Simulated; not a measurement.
# Photoemission of amorphous In2O3, part 4 of 7

How wide do site differences make the core lines of amorphous In2O3? Spin–orbit coupling is left out of the bands throughout.

DFT, LDA, plane-wave PAW, scalar-relativistic; PAW set soft_1.

So far. Step 4 (Dynamics at 1650 K): Beyond half the shortest lattice vector, 3.8 Å, g(r) counts periodic images.

## Step 5: Dynamics at 300 K

A short run with the thermostat set to 300 K, starting from rest and too brief to equilibrate, lets it settle further; the cutoff and mesh are cut down, since only a plausible structure is wanted.

input.yaml reads:

```yaml
crystal:
  lattice:
    - [7.5607904869, 0.0, 0.0]
    - [0.0, 7.5607904869, 0.0]
    - [0.0, 0.0, 7.5607904869]
  atoms:
    - { symbol: In, position: [0.8779270733, 0.9683491652, 0.5776296373] }
    - { symbol: In, position: [0.5419773956, 0.2783148426, 0.4345981657] }
    - { symbol: In, position: [0.3938352407, 1.0290286694, 0.6906498334] }
    - { symbol: In, position: [0.8032480125, 0.6171934548, 0.2804810004] }
    - { symbol: In, position: [1.0507454271, 1.2361829821, 0.3022506421] }
    - { symbol: In, position: [0.1924459151, 0.5228662464, 0.5591012887] }
    - { symbol: In, position: [0.5160671534, 0.6996439826, -0.1159688821] }
    - { symbol: In, position: [1.1007489783, 0.8975466547, 1.0160739764] }
    - { symbol: In, position: [0.4350604119, 0.807910493, 0.3568006835] }
    - { symbol: In, position: [0.8572178082, 0.6022568551, 0.7895546012] }
    - { symbol: In, position: [0.2111079071, 0.2961585808, 0.8912460701] }
    - { symbol: In, position: [0.7178930475, 0.1048663243, -0.012980271] }
    - { symbol: O, position: [0.468879298, 0.5300259789, 0.3520625615] }
    - { symbol: O, position: [0.9636861838, 0.2380859507, 0.598375315] }
    - { symbol: O, position: [0.0661246191, 0.5098485779, 0.2937221727] }
    - { symbol: O, position: [0.5835239938, 1.0190886653, 0.4820260788] }
    - { symbol: O, position: [0.1326049575, 0.5511431572, -0.188700441] }
    - { symbol: O, position: [0.387453623, 0.7798979797, 0.0956453386] }
    - { symbol: O, position: [0.7900525519, 0.2879060381, 0.7073045524] }
    - { symbol: O, position: [0.721607417, -0.1092084646, 0.8041100734] }
    - { symbol: O, position: [0.8549155052, 0.7006618372, 0.5204034431] }
    - { symbol: O, position: [0.8846372245, 0.9004627879, 0.170284197] }
    - { symbol: O, position: [0.3710544558, 0.7532647065, -0.3711917403] }
    - { symbol: O, position: [0.463541069, 1.130959942, -0.0746830317] }
    - { symbol: O, position: [0.3259191099, 0.2798544891, 0.5897437501] }
    - { symbol: O, position: [0.7156007638, 0.5439078548, -0.0001976262] }
    - { symbol: O, position: [1.039032404, 0.1735258358, 0.0436233352] }
    - { symbol: O, position: [0.1018176261, 0.9853903617, 0.7633742655] }
    - { symbol: O, position: [0.2043713124, 0.9960178172, 0.3783019031] }
    - { symbol: O, position: [0.7316279842, 1.2940648432, 0.2664266046] }
kpoints:
  mp_grid: { grid: [1, 1, 1] }
scf:
  occupations: { method: fermi_dirac, width: 0.1 }
  n_extra_bands: 21
hamiltonian:
  xc: lda
  pseudopotentials: { kind: paw, paw: { folder: soft_1 }, xc_functional: pbe }
output:
  forces: true
basis:
  ecutwfc: 320
md:
  timestep: 1.5
  n_steps: 264
  ensemble: nvt_langevin
  temperature: 300
  seed: 0
```

Command:

```bash
dft run input.yaml --threads 8 --pin off --max-ram 23552MiB --backend cpu --events-out ev --progress --plain --runs-dir out
```

Numbers of over 12 decimals in the logs are rounded to 6 here.

The log of the run:

```text
[...]
Crystal: 30 atoms, lattice volume = 432.217 Å³
Basis set: ecut = 320 eV, 5575 PW (Γ)
Bands: 153, of which v1, the nominal top of the filled ones, is band 132 counted from 1 (131 counted from 0)
Symmetry: 1 space group operations
k-points: 1
[...]
SCF iter   1: F=—  HF=-75471.385742 eV  |F-HF|=—  |Δ(HF+E_count)|=         —  Δρ=7.85e-2  dr2=3.04e1  ethr=3.10e-3  ⟨swp⟩=6.0  Hψ=546  notcnv=0
[...]
SCF iter  15: F=-75464.358563 eV  HF=-75464.358563 eV  |F-HF|=8.25e-9  |Δ(HF+E_count)|=   7.13e-9  Δρ=1.84e-6  dr2=1.46e-8  ethr=1.14e-11  ⟨swp⟩=4.0  Hψ=469  notcnv=0
SCF 1 converged in 15 iterations: F = -75464.358563 eV  dr2 = 1.46e-8
[...]
md step     0: t =     0.00 fs  T =     0.0 K  F+E_penalty+E_count = -75464.35856331 eV  E_kin = 0.000000 eV  (15 SCF iters)
[...]
SCF iter   7: F=-75464.399870 eV  HF=-75464.399870 eV  |F-HF|=1.48e-9  |Δ(HF+E_count)|=   5.52e-9  Δρ=1.15e-6  dr2=5.78e-9  ethr=1.14e-11  ⟨swp⟩=4.0  Hψ=455  notcnv=0
SCF 2 converged in 7 iterations: F = -75464.399870 eV  dr2 = 5.78e-9
md step     1: t =     1.50 fs  T =    19.3 K  F+E_penalty+E_count = -75464.39986957 eV  E_kin = 0.074666 eV  (7 SCF iters)
[...]
SCF iter   8: F=-75464.522506 eV  HF=-75464.522506 eV  |F-HF|=1.26e-8  |Δ(HF+E_count)|=   4.80e-9  Δρ=2.07e-6  dr2=1.78e-8  ethr=1.14e-11  ⟨swp⟩=4.0  Hψ=441  notcnv=0
SCF 3 converged in 8 iterations: F = -75464.522506 eV  dr2 = 1.78e-8
md step     2: t =     3.00 fs  T =    60.9 K  F+E_penalty+E_count = -75464.52250569 eV  E_kin = 0.235983 eV  (8 SCF iters)
[... from here on, the SCF cycles and remarks between the steps are left out ...]
md step     3: t =     4.50 fs  T =   108.4 K  F+E_penalty+E_count = -75464.71156557 eV  E_kin = 0.420301 eV  (9 SCF iters)
md step     4: t =     6.00 fs  T =   176.5 K  F+E_penalty+E_count = -75464.95322144 eV  E_kin = 0.684328 eV  (9 SCF iters)
md step     5: t =     7.50 fs  T =   248.6 K  F+E_penalty+E_count = -75465.23356886 eV  E_kin = 0.963923 eV  (6 SCF iters)
md step     6: t =     9.00 fs  T =   345.6 K  F+E_penalty+E_count = -75465.53409920 eV  E_kin = 1.340349 eV  (6 SCF iters)
md step     7: t =    10.50 fs  T =   439.4 K  F+E_penalty+E_count = -75465.83709473 eV  E_kin = 1.703888 eV  (7 SCF iters)
md step     8: t =    12.00 fs  T =   514.8 K  F+E_penalty+E_count = -75466.12290122 eV  E_kin = 1.996127 eV  (7 SCF iters)
md step     9: t =    13.50 fs  T =   578.3 K  F+E_penalty+E_count = -75466.37573392 eV  E_kin = 2.242429 eV  (7 SCF iters)
md step    10: t =    15.00 fs  T =   652.1 K  F+E_penalty+E_count = -75466.58723036 eV  E_kin = 2.528705 eV  (9 SCF iters)
md step    11: t =    16.50 fs  T =   665.5 K  F+E_penalty+E_count = -75466.75132520 eV  E_kin = 2.580757 eV  (7 SCF iters)
md step    12: t =    18.00 fs  T =   673.5 K  F+E_penalty+E_count = -75466.86830076 eV  E_kin = 2.611768 eV  (6 SCF iters)
md step    13: t =    19.50 fs  T =   665.6 K  F+E_penalty+E_count = -75466.94894001 eV  E_kin = 2.581190 eV  (7 SCF iters)
md step    14: t =    21.00 fs  T =   653.4 K  F+E_penalty+E_count = -75467.00228984 eV  E_kin = 2.533631 eV  (7 SCF iters)
md step    15: t =    22.50 fs  T =   658.3 K  F+E_penalty+E_count = -75467.03152457 eV  E_kin = 2.552835 eV  (6 SCF iters)
md step    16: t =    24.00 fs  T =   652.3 K  F+E_penalty+E_count = -75467.03976372 eV  E_kin = 2.529623 eV  (6 SCF iters)
md step    17: t =    25.50 fs  T =   619.7 K  F+E_penalty+E_count = -75467.02716388 eV  E_kin = 2.402936 eV  (7 SCF iters)
md step    18: t =    27.00 fs  T =   604.1 K  F+E_penalty+E_count = -75466.99431930 eV  E_kin = 2.342574 eV  (6 SCF iters)
md step    19: t =    28.50 fs  T =   579.4 K  F+E_penalty+E_count = -75466.94465526 eV  E_kin = 2.246679 eV  (6 SCF iters)
md step    20: t =    30.00 fs  T =   560.4 K  F+E_penalty+E_count = -75466.88320410 eV  E_kin = 2.173040 eV  (10 SCF iters)
md step    21: t =    31.50 fs  T =   518.4 K  F+E_penalty+E_count = -75466.81961194 eV  E_kin = 2.010079 eV  (6 SCF iters)
md step    22: t =    33.00 fs  T =   496.0 K  F+E_penalty+E_count = -75466.77244367 eV  E_kin = 1.923517 eV  (7 SCF iters)
md step    23: t =    34.50 fs  T =   484.4 K  F+E_penalty+E_count = -75466.75773633 eV  E_kin = 1.878536 eV  (7 SCF iters)
md step    24: t =    36.00 fs  T =   452.7 K  F+E_penalty+E_count = -75466.77883999 eV  E_kin = 1.755297 eV  (7 SCF iters)
md step    25: t =    37.50 fs  T =   444.4 K  F+E_penalty+E_count = -75466.83720856 eV  E_kin = 1.723114 eV  (7 SCF iters)
md step    26: t =    39.00 fs  T =   450.2 K  F+E_penalty+E_count = -75466.92525079 eV  E_kin = 1.745594 eV  (7 SCF iters)
md step    27: t =    40.50 fs  T =   461.1 K  F+E_penalty+E_count = -75467.03833873 eV  E_kin = 1.788073 eV  (6 SCF iters)
md step    28: t =    42.00 fs  T =   505.6 K  F+E_penalty+E_count = -75467.17943069 eV  E_kin = 1.960731 eV  (6 SCF iters)
md step    29: t =    43.50 fs  T =   541.6 K  F+E_penalty+E_count = -75467.34013286 eV  E_kin = 2.100168 eV  (7 SCF iters)
md step    30: t =    45.00 fs  T =   581.3 K  F+E_penalty+E_count = -75467.50589331 eV  E_kin = 2.254271 eV  (9 SCF iters)
md step    31: t =    46.50 fs  T =   600.1 K  F+E_penalty+E_count = -75467.66541900 eV  E_kin = 2.326973 eV  (6 SCF iters)
md step    32: t =    48.00 fs  T =   629.6 K  F+E_penalty+E_count = -75467.81489892 eV  E_kin = 2.441450 eV  (7 SCF iters)
md step    33: t =    49.50 fs  T =   642.8 K  F+E_penalty+E_count = -75467.94898709 eV  E_kin = 2.492489 eV  (6 SCF iters)
md step    34: t =    51.00 fs  T =   638.1 K  F+E_penalty+E_count = -75468.06060729 eV  E_kin = 2.474288 eV  (7 SCF iters)
md step    35: t =    52.50 fs  T =   676.5 K  F+E_penalty+E_count = -75468.14291721 eV  E_kin = 2.623321 eV  (7 SCF iters)
md step    36: t =    54.00 fs  T =   686.5 K  F+E_penalty+E_count = -75468.19635060 eV  E_kin = 2.662103 eV  (6 SCF iters)
md step    37: t =    55.50 fs  T =   716.7 K  F+E_penalty+E_count = -75468.22287903 eV  E_kin = 2.779075 eV  (6 SCF iters)
md step    38: t =    57.00 fs  T =   698.2 K  F+E_penalty+E_count = -75468.22580206 eV  E_kin = 2.707562 eV  (7 SCF iters)
md step    39: t =    58.50 fs  T =   683.5 K  F+E_penalty+E_count = -75468.21170110 eV  E_kin = 2.650416 eV  (6 SCF iters)
[...]
md step    67: t =   100.50 fs  T =   571.6 K  F+E_penalty+E_count = -75468.21604603 eV  E_kin = 2.216641 eV  (7 SCF iters)
md step    68: t =   102.00 fs  T =   614.7 K  F+E_penalty+E_count = -75468.29744487 eV  E_kin = 2.383551 eV  (6 SCF iters)
md step    69: t =   103.50 fs  T =   623.3 K  F+E_penalty+E_count = -75468.36265097 eV  E_kin = 2.416960 eV  (7 SCF iters)
md step    70: t =   105.00 fs  T =   605.7 K  F+E_penalty+E_count = -75468.40429509 eV  E_kin = 2.348877 eV  (9 SCF iters)
md step    71: t =   106.50 fs  T =   607.0 K  F+E_penalty+E_count = -75468.43219145 eV  E_kin = 2.353900 eV  (7 SCF iters)
md step    72: t =   108.00 fs  T =   627.5 K  F+E_penalty+E_count = -75468.45792869 eV  E_kin = 2.433313 eV  (6 SCF iters)
md step    73: t =   109.50 fs  T =   610.7 K  F+E_penalty+E_count = -75468.47957583 eV  E_kin = 2.368305 eV  (6 SCF iters)
md step    74: t =   111.00 fs  T =   602.9 K  F+E_penalty+E_count = -75468.49918216 eV  E_kin = 2.337858 eV  (6 SCF iters)
md step    75: t =   112.50 fs  T =   593.1 K  F+E_penalty+E_count = -75468.51887445 eV  E_kin = 2.299811 eV  (6 SCF iters)
md step    76: t =   114.00 fs  T =   611.4 K  F+E_penalty+E_count = -75468.54500783 eV  E_kin = 2.371023 eV  (6 SCF iters)
md step    77: t =   115.50 fs  T =   604.9 K  F+E_penalty+E_count = -75468.57839309 eV  E_kin = 2.345549 eV  (6 SCF iters)
SCF iter   1: F=—  HF=-75468.611785 eV  |F-HF|=—  |Δ(HF+E_count)|=         —  Δρ=2.17e-4  dr2=5.56e-5  ethr=2.37e-7  ⟨swp⟩=4.0  Hψ=472  notcnv=0  defer=8
[...]
SCF iter   6: F=-75468.611774 eV  HF=-75468.611774 eV  |F-HF|=2.97e-9  |Δ(HF+E_count)|=   1.71e-8  Δρ=1.49e-6  dr2=9.12e-9  ethr=1.14e-11  ⟨swp⟩=2.0  Hψ=563  notcnv=0
SCF 79 converged in 6 iterations: F = -75468.611774 eV  dr2 = 9.12e-9
[...]
md step    78: t =   117.00 fs  T =   605.1 K  F+E_penalty+E_count = -75468.61177388 eV  E_kin = 2.346587 eV  (6 SCF iters)
SCF iter   1: F=—  HF=-75468.641568 eV
```

It took 1.8 min on 8 threads of INTEL XEON PLATINUM 8581C at 2.10GHz (Emerald Rapids), shared host; peak memory 0.49 GiB; 10 min of CPU time.

Rows from the run:

```csv
time (fs),T (K),potential (meV/atom)
0.0,0,0.0
27.0,604,-87.9
52.5,676,-126.1
79.5,424,-104.8
105.0,606,-134.9
132.0,466,-132.7
159.0,472,-138.2
184.5,444,-144.7
211.5,397,-151.9
237.0,339,-152.5
264.0,355,-151.4
291.0,361,-156.3
316.5,362,-153.9
343.5,365,-154.7
369.0,320,-156.0
396.0,286,-151.9
```

Mean square displacement at the end: In 0.17 Å², O 0.14 Å².

Positions (Å) and forces (eV/Å) at 396.0 fs:

```xyz
30
Lattice="7.561 0.000 0.000 0.000 7.561 0.000 0.000 0.000 7.561" Properties=species:S:1:pos:R:3:forces:R:3 pbc="T T T"
In    6.701    7.324    4.583   -0.300   -0.192   -0.648
In    4.595    2.581    3.287   -1.521    0.561    0.837
In    2.633    8.175    4.703   -0.412   -0.730    0.907
In    6.359    4.816    1.725   -0.005   -0.190    0.569
In    7.844    9.477    2.318    0.567   -0.610    0.020
In    1.524    4.477    4.132    0.301    0.385   -0.714
In    3.883    5.899   -1.007    0.338   -0.371    0.817
In    8.426    7.134    7.824    1.229   -0.118   -0.809
In    3.447    6.443    2.617    0.317    0.013   -0.562
In    6.667    4.143    5.989   -0.014    1.536    1.194
In    2.144    2.532    6.801   -0.203    0.059    0.306
In    5.539    0.816    0.172   -0.177    0.669    0.232
O     4.506    4.679    2.681    0.325   -0.651    0.124
O     7.207    1.916    4.469   -1.116    0.372    0.290
O     0.867    3.860    2.273   -0.727    0.903   -0.380
O     4.579    7.960    3.635    0.313    0.167   -0.037
O     1.175    4.168   -1.486   -0.549   -0.229    1.928
O     2.698    6.163    0.683   -0.350    0.127   -0.242
O     5.926    2.590    4.963    0.787   -1.874   -1.096
O     5.727   -0.681    6.297   -0.641    0.126    0.721
O     6.984    5.254    4.289    0.287    0.399   -1.048
O     6.704    6.934    1.405   -0.123   -0.299    0.266
O     2.967    6.009   -2.849   -0.281   -0.718   -0.567
O     3.504    8.528   -0.729    0.359    0.208    0.250
O     2.788    2.693    4.593    0.558    0.590   -0.495
O     5.240    4.383   -0.113    0.219    0.236   -0.657
O     8.040    1.680    0.242    0.111   -0.204   -0.152
O     0.882    7.458    5.722    0.687    0.147    0.443
O     1.793    8.006    2.809   -0.549   -0.095   -0.613
O     5.822    9.860    1.729    0.569   -0.219   -0.886
```

From the last frames. Pair distribution g(r) against r; read off at these points:

```csv
r (Å),O–O,O–In,In–In
0.03,0,0,0
0.17,0,0,0
0.30,0,0,0
0.43,0,0,0
0.63,0,0,0
0.76,0,0,0
0.89,0,0,0
1.03,0,0,0
1.16,0,0,0
1.29,0,0,0
1.42,0,0,0
1.55,0.996,0,0
1.75,0,0,0
1.89,0,0,0
2.02,0,3.92,0
2.15,0,6.38,0
2.28,0,1.27,0
2.41,0,0.206,0
2.55,0,0.0927,0
2.75,2.02,0.319,0
2.81,2.64,0.190,0.913
2.88,1.84,0.218,0.654
2.94,2.73,0.868,0.208
3.01,2.35,0.133,0
3.08,2.59,0.223,0.763
3.14,2.27,0.518,2.01
3.27,2.06,0.701,0.589
3.41,1.52,0.467,1.79
3.54,0.833,0.456,1.73
3.61,1.39,0.625,1.81
3.74,0.919,0.689,3.49
3.87,0.830,1.19,1.45
4.00,1.08,1.16,0.845
4.13,0.985,1.04,0.528
4.27,1.26,1.04,0.297
4.40,0.497,0.606,0.699
4.53,0.801,0.938,0.220
4.66,0.479,1.34,1.58
4.86,0.356,1.63,1.99
4.99,1.01,0.711,0.289
5.13,1.27,1.19,0.618
5.26,1.31,0.859,0.392
```

Beyond half the shortest lattice vector, 3.8 Å, g(r) counts periodic images.

Numbers from this step:

```
free energy       : -75468.9141 eV
Fermi energy      : 8.709 eV
gap by band count : 2.390 eV
```

(Continued in part 5 of 7.)

[Logs are printed without paths, hosts, clocks, repeated set-up lines and the standing remarks that a program may print on its own settings, such as how far it seeks lower states.]

[Hosts, paths, dates, database ids (printed as entryN), source tags and the programs' standing remarks are cut or masked in the printed files.]

[Maps of the electrostatic potential energy from the program leave out the sawtooth potential of an applied field or a dipole correction, so their vacuum need not be flat; work functions include it.]
